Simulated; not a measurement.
# A thicker film of SrTe (110) from two thinner ones

In a field along its normal an insulating film takes a dipole p. Written as a length, p/(ε₀AE), it should grow by 1 − 1/ε for each ångström added.

**Method.** Plane waves with PAW datasets (the program's set soft_2), PBEsol; rocksalt films relaxed at a bulk in-plane lattice constant near the measured one, then held in weak fields of both signs with a dipole correction (A is the cell's area, E the outer field).

| run | distance between the outer atoms (Å) | p/(ε₀AE) (Å) |
| --- | --- | --- |
| 5 units | 9.376 | 10.748 |
| 8 units | 16.365 | 16.581 |
| 12 units | 25.652 | ? |

Q: Estimate the withheld value from the rows shown.

Two rows fix a line: slope = (16.581 − 10.748) / (16.365 − 9.376) = 0.8346, intercept 2.9228. That slope means ε = 1/(1 − 0.8346) = 6.05. At 25.652 it gives 0.8346 × 25.652 + 2.9228 = 24.332 Å, beyond the rows fitted. Rounding of the rows alone allows about ±0.003 Å there; two rows can't show whether the line holds.

The run itself gives 24.365 Å: a miss of +0.033 Å, or 0.1 % of the value. The length is met to within 1 %, though ε is more sensitive than the length: the two thickest films give ε = 6.18.

Caveats: This is the electronic response alone. A unit is one step of the cut along the normal (a plane, a pair of planes or a cell), and the layers relax along it, away from their bulk spacing where the functional's lattice constant differs from the one held.

Wall times in the study that this comes from, which may hold more runs than are used here (PBEsol, SrTe, k-mesh 6×4×1, cutoff 420 eV), all on 4 threads of Arm Neoverse V1, shared host:

| run | atoms | runs | wall time |
| --- | --- | --- | --- |
| relaxation of atoms | 10 | 3 | 94 s to 2.1 min each |
| SCF | 10 | 2 | 43 s each |
| relaxation of atoms | 16 | 1 | 6.2 min |
| SCF | 16 | 2 | 1.8 min each |
| relaxation of atoms and DOS | 24 | 1 | 14 min |
| SCF | 24 | 2 | 4.1 min each |
| relaxation of atoms | 24 | 2 | 8.4 to 8.8 min each |
